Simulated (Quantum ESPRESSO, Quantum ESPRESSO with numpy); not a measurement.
# Band extrema and thermoelectric coefficients of BeCdO2 (invented, CuAu-ordered zincblende type), part 2 of 2

Wanted: the gap, valleys, effective masses and constant-relaxation-time transport of BeCdO2 (invented, CuAu-ordered zincblende type).

Quantum ESPRESSO 7.5; DFT PBE, scalar-relativistic, plane waves, GBRV ultrasoft pseudopotentials.

So far. Step 6 (Bands along a path): The path shows a direct gap of 0.90 eV (valence top at Γ, conduction bottom at Γ). Step 9 (Curvature at the band edges): The refined gap is 0.896 eV, within a few meV of the value on the ground-state mesh.

## (10) Transport from the interpolated bands

The bands are interpolated by star functions and summed on a fine mesh. With rigid bands and one relaxation time τ, the Seebeck coefficient is free of τ and the conductivities scale with it.

This step: DFT PBE, scalar-relativistic, plane waves, GBRV ultrasoft pseudopotentials (Quantum ESPRESSO with numpy post-processing).

This step gave:

```yaml
hole_density_of_states_mass_at_300_k: 4.02 m_e, all valleys
electron_density_of_states_mass_at_300_k: 0.23 m_e, all valleys; rough where light
gap_used: 0.8961 eV
```

Rigid bands, constant relaxation time; rows that the mesh does not resolve are left out; y agrees with x. Transport, by row, the first 40 of 46 rows:

```
T (K)  doping (cm^-3, + holes)  mu - E_VBM (eV)  S x (uV/K)  S z (uV/K)  sigma/tau x (1/(Ω m s))  sigma/tau z (1/(Ω m s))  kappa_e/tau x (W/(m K s))  kappa_e/tau z (W/(m K s))  S² sigma/tau x (W/(m K² s))  S² sigma/tau z (W/(m K² s))  R_H, B along z (cm³/C)  Lorenz number (1e-8 V²/K²)  conductivity mass (m_e)  minority/majority carriers  mean S with tau ~ 1/DOS (uV/K)
  300                 -1.00e21            1.812       -11.4       -14.4                  4.50e19                  5.37e19                    3.30e14                    3.96e14                       5.81e9                      1.11e10                -0.00626                        2.45                    0.588                    7.30e-32                            -0.2
  300                 -3.00e20            1.409       -19.6       -24.4                  2.02e19                  2.04e19                    1.48e14                    1.50e14                       7.76e9                      1.22e10                 -0.0209                        2.44                    0.417                    1.40e-24                            -4.6
  300                 -1.00e20            1.179       -35.7       -40.6                  8.91e18                  7.81e18                    6.37e13                    5.57e13                      1.13e10                      1.29e10                 -0.0629                        2.38                     0.33                    3.10e-20                           -15.9
  300                 -3.00e19            1.033       -72.3       -77.5                  3.26e18                  2.58e18                    2.18e13                    1.76e13                      1.70e10                      1.55e10                  -0.209                        2.24                    0.279                    3.00e-17                           -42.6
  300                 -3.00e18           0.9073      -214.4        -219                  3.76e17                  2.80e17                    2.15e12                    1.65e12                      1.73e10                      1.34e10                   -2.09                        1.92                    0.246                    3.90e-14                          -172.3
  300                 -1.00e18           0.8729      -302.9      -307.6                  1.27e17                  9.42e16                    7.07e11                    5.39e11                      1.17e10                       8.92e9                   -6.24                        1.87                    0.242                    4.40e-13                          -258.1
  300                 -1.00e17           0.8105      -498.4      -503.1                  1.28e16                  9.47e15                    7.02e10                    5.35e10                       3.19e9                       2.40e9                   -62.3                        1.84                     0.24                    4.90e-11                          -452.5
  300                  1.00e17           0.1968       871.2       865.6                  1.00e15                  1.36e15                     6.17e9                     7.43e9                       7.61e8                       1.02e9                     313                        1.96                     2.52                    5.00e-11                             805
  300                  1.00e18           0.1372       672.8       667.2                  1.00e16                  1.36e16                    6.17e10                    7.43e10                       4.54e9                       6.03e9                    31.3                        1.96                     2.52                    4.90e-13                           606.6
  300                  3.00e18           0.1087       578.2       572.7                  3.01e16                  4.06e16                    1.85e11                    2.23e11                      1.01e10                      1.33e10                    10.4                        1.96                     2.52                    5.50e-14                           512.1
  300                  1.00e19           0.0773       474.8       469.3                  1.00e17                  1.35e17                    6.18e11                    7.43e11                      2.26e10                      2.98e10                    3.13                        1.97                     2.52                    4.90e-15                           408.7
  300                  3.00e19           0.0481       381.2       375.7                  2.99e17                  4.04e17                    1.86e12                    2.23e12                      4.35e10                      5.70e10                    1.05                        1.98                     2.53                    5.20e-16                           315.1
  300                  1.00e20           0.0141       281.2       275.6                  9.86e17                  1.33e18                    6.29e12                    7.45e12                      7.80e10                      1.01e11                   0.315                        2.02                     2.56                    4.20e-17                           214.9
  300                  3.00e20          -0.0219       197.3       190.7                  2.86e18                  3.82e18                    1.94e13                    2.23e13                      1.11e11                      1.39e11                   0.107                        2.14                     2.66                    3.50e-18                           129.7
  300                  1.00e21          -0.0747       129.3       115.1                  8.54e18                  1.12e19                    6.77e13                    7.19e13                      1.43e11                      1.48e11                  0.0332                        2.44                     2.99                    1.40e-19                            51.2
  600                 -1.00e21            1.807       -22.2       -26.7                  4.48e19                  5.36e19                    6.49e14                    7.75e14                      2.20e10                      3.83e10                -0.00629                        2.41                    0.591                    5.30e-16                             0.1
  600                 -3.00e20            1.402       -39.5       -47.1                  2.00e19                  2.03e19                    2.83e14                    2.89e14                      3.11e10                      4.49e10                  -0.021                        2.37                    0.421                    4.40e-12                             -10
  600                 -1.00e20            1.169       -70.9         -80                  8.66e18                  7.68e18                    1.15e14                    1.05e14                      4.35e10                      4.91e10                 -0.0634                        2.24                    0.338                     1.20e-9                           -33.9
  600                 -3.00e19            1.014      -131.9      -140.7                  3.07e18                  2.50e18                    3.71e13                    3.18e13                      5.34e10                      4.95e10                  -0.211                        2.04                    0.293                     8.10e-8                           -87.6
  600                 -1.00e19           0.9233      -208.2      -216.6                  1.10e18                  8.65e17                    1.24e13                    1.05e13                      4.76e10                      4.06e10                  -0.634                        1.92                    0.276                     1.40e-6                          -160.6
  600                 -3.00e18            0.848      -304.3      -312.5                  3.39e17                  2.64e17                    3.72e12                    3.10e12                      3.14e10                      2.58e10                   -2.11                        1.86                    0.269                     2.00e-5                          -254.8
  600                 -1.00e18           0.7873      -396.6      -404.7                  1.14e17                  8.84e16                    1.24e12                    1.03e12                      1.79e10                      1.45e10                   -6.34                        1.85                    0.267                     1.90e-4                          -346.4
  600                 -1.00e17           0.6675      -589.7      -596.5                  1.17e16                  9.05e15                    1.62e11                    1.45e11                       4.06e9                       3.22e9                   -61.9                        2.42                    0.266                       0.019                          -541.8
  600                  1.00e17           0.4633       597.2       682.1                  1.05e15                  1.13e15                    4.18e11                    3.38e11                       3.74e8                       5.24e8                    30.9                        60.7                     2.67                       0.019                          -796.8
  600                  1.00e18           0.3452       814.5       779.7                  8.10e15                  9.36e15                    1.66e11                    1.31e11                       5.37e9                       5.69e9                    29.3                        3.02                     3.31                     2.00e-4                           428.1
  600                  3.00e18           0.2884       724.9       688.3                  2.42e16                  2.80e16                    3.59e11                    2.87e11                      1.27e10                      1.33e10                    9.91                        2.19                     3.32                     2.20e-5                           588.6
  600                  1.00e19            0.226       621.9       585.1                  8.07e16                  9.32e16                    1.14e12                    9.15e11                      3.12e10                      3.19e10                    2.98                        2.09                     3.32                     2.00e-6                           508.7
  600                  3.00e19           0.1689       527.8       490.8                  2.42e17                  2.79e17                    3.41e12                    2.73e12                      6.73e10                      6.72e10                   0.991                        2.09                     3.33                     2.20e-7                           416.6
  600                  1.00e20           0.1055       425.9       388.5                  8.02e17                  9.20e17                    1.13e13                    9.02e12                      1.45e11                      1.39e11                   0.296                        2.09                     3.35                     1.90e-8                           314.5
  600                  3.00e20           0.0456       336.3       297.6                  2.37e18                  2.69e18                    3.32e13                    2.64e13                      2.68e11                      2.38e11                  0.0978                        2.08                     3.41                     2.00e-9                           223.9
  600                  1.00e21          -0.0262       247.8       205.7                  7.58e18                  8.21e18                    1.04e14                    8.14e13                      4.66e11                      3.47e11                  0.0282                        2.06                     3.62                    1.50e-10                           133.7
  900                 -3.00e20            1.389       -59.3       -69.9                  1.96e19                  2.00e19                    4.00e14                    4.15e14                      6.88e10                      9.75e10                 -0.0213                        2.29                    0.429                     1.10e-7                           -17.8
  900                 -1.00e20             1.15      -103.4      -115.6                  8.29e18                  7.50e18                    1.56e14                    1.48e14                      8.86e10                      1.00e11                 -0.0642                        2.12                    0.351                     7.00e-6                           -55.1
  900                 -3.00e19           0.9805      -177.6      -189.7                  2.86e18                  2.41e18                    4.92e13                    4.49e13                      9.02e10                      8.68e10                  -0.214                        1.96                    0.312                     2.10e-4                          -125.4
  900                 -1.00e19           0.8696      -260.7      -272.6                  1.01e18                  8.28e17                    1.69e13                    1.52e13                      6.85e10                      6.15e10                  -0.641                        1.92                    0.298                      0.0026                            -207
  900                 -3.00e18           0.7688      -354.9      -366.3                  3.18e17                  2.59e17                    6.41e12                    5.74e12                      4.00e10                      3.47e10                   -2.07                        2.31                        -                       0.031                          -303.2
  900                 -1.00e18           0.6955        -416      -425.3                  1.30e17                  1.06e17                    5.32e12                    4.74e12                      2.25e10                      1.91e10                   -5.01                        4.67                        -                         0.2                          -380.1
  900                 -1.00e17            0.639      -418.3      -420.6                  6.63e16                  5.42e16                    7.47e12                    6.61e12                      1.16e10                       9.59e9                   -9.33                        12.8                        -                        0.84                            -446
  900                  1.00e17           0.6249      -402.3      -401.2                  5.68e16                  4.66e16                    8.41e12                    7.42e12                       9.19e9                       7.50e9                   -10.6                        16.8                        -                        0.84                          -463.2
  900                  1.00e18           0.5691      -202.9      -182.7                  3.45e16                  2.91e16                    1.30e13                    1.11e13                       1.42e9                       9.72e8                     -13                        41.9                        -                         0.2                          -536.8
```

Mean of the diagonal. Table of Seebeck coefficient by p-type doping:

```
p-type doping (cm^-3)  300 K (μV/K)  600 K (μV/K)  900 K (μV/K)
               1.0e17           869           626          -402
               1.0e18           671           803          -196
               3.0e18           576           713           334
               1.0e19           473           610           619
               3.0e19           379           516           578
               1.0e20           279           413           481
               3.0e20           195           323           388
               1.0e21           124           234           289
```

The density of states has structure finer than the step of the table below, so its rows give means over 0.2 eV, whole bins alone (the curve runs from -1.5 to 2.38 eV). Peaks (eV: height): -0.26: 8.81.

The density of states by energy, zero at the valence-band maximum; means over each step:

energy (eV), density of states (states/eV/cell) and a bar:
```
     -1.4       2.06 ###############
     -1.2       2.04 ###############
     -1.0       1.97 ##############
     -0.8       1.72 ############
     -0.6       1.45 ##########
     -0.4       2.76 ####################
     -0.2       4.22 ##############################
      0.0       0.27 ##
      0.2       0.00 
      0.4       0.00 
      0.6       0.00 
      0.8       0.00 
      1.0       0.01 
      1.2       0.03 
      1.4       0.05 
      1.6       0.07 #
      1.8       0.11 #
      2.0       0.14 #
      2.2       0.19 #
```

The hot, lightly doped rows show conduction by both carriers. Its onset is set by the gap, which a semilocal level does not get right.

Settings: bands on 18×18×10 points, 2063 star functions (5 a point), sums on 99×99×60; no shift of the gap.

The thermal density-of-states mass of electrons, 0.23 mₑ, agrees with 0.22 mₑ from the curvature and the valley count.

## (11) Outcome

```json
{
  "gap": "0.896 eV, direct",
  "valence-band maximum": "Γ",
  "conduction-band minimum": "Γ",
  "electron masses (mₑ)": "0.192, 0.192, 0.286",
  "hole masses along [100], from the top branch down (mₑ)": "7.98, 0.193",
  "hole masses along [001], from the top branch down (mₑ)": "1.7, 1.7",
  "Seebeck coefficient at 300 K, p-type 1e19 cm⁻³ (x, y, z)": "475, 475, 469 µV/K"
}
```

BeCdO2 (invented, CuAu-ordered zincblende type) has a direct gap of 0.90 eV at this level, from Γ to Γ, with conductivity masses of 0.22 mₑ (from the curvature) for electrons and 2.5 mₑ (thermal average) for holes. The valence top is 2-fold degenerate, so holes have several branches whose masses depend on direction. At 1e20 cm⁻³ and 300 K the power factor over τ is larger for holes, by a factor of 7.2; equal relaxation times are assumed, which favours heavy bands. At low doping and high temperature, carriers excited across this gap cut the Seebeck coefficient and raise the Lorenz number. Between 1e17 and 1e18 cm⁻³ the Seebeck coefficient of holes falls by 198 µV/K, the (k/e) ln 10 = 198 µV/K a decade of a non-degenerate gas. The Lorenz number goes from 1.96 there (1.86 for one parabolic band at constant τ) to 2.44 at 1e21 cm⁻³, near the degenerate limit of 2.44, in 1e-8 V²/K². Semilocal functionals usually give gaps that are too small, and light masses that are too light along with them. Spin–orbit coupling is left out, which can shift and split bands of the heavier elements. The structure was built on a prototype and is not known to exist; its stability against other structures was not tested.

Wall times in the study that this comes from, which may hold more runs than are used here (Quantum ESPRESSO's pw.x, PBE, BeCdO2, 4 atoms, cutoff 45 Ry), all on 4 MPI ranks of Arm Neoverse V2, shared host:

| run | k-mesh | dense mesh | runs | wall time |
| --- | --- | --- | --- | --- |
| SCF | 6×6×4 | – | 1 | 5.1 s |
| cell relaxation | 8×8×6 | – | 1 | 85 s |
| SCF | 8×8×6 | – | 1 | 8.2 s |
| states at fixed density | 18×18×10 | 18×18×10 | 1 | 31 s |
| bands at fixed density | – | – | 4 | 2.9 to 16 s each |

Each time is that of one step. Some steps read the files of earlier runs, which need not all be listed here.

[Launcher and loader lines and one remark on files are left out of these logs.]

[Logs are printed without paths, hosts, clocks, repeated set-up lines and the standing remarks that a program may print on its own settings, such as how far it seeks lower states.]

[Hosts, paths, dates, database ids (printed as entryN), source tags and the programs' standing remarks are cut or masked in the printed files.]
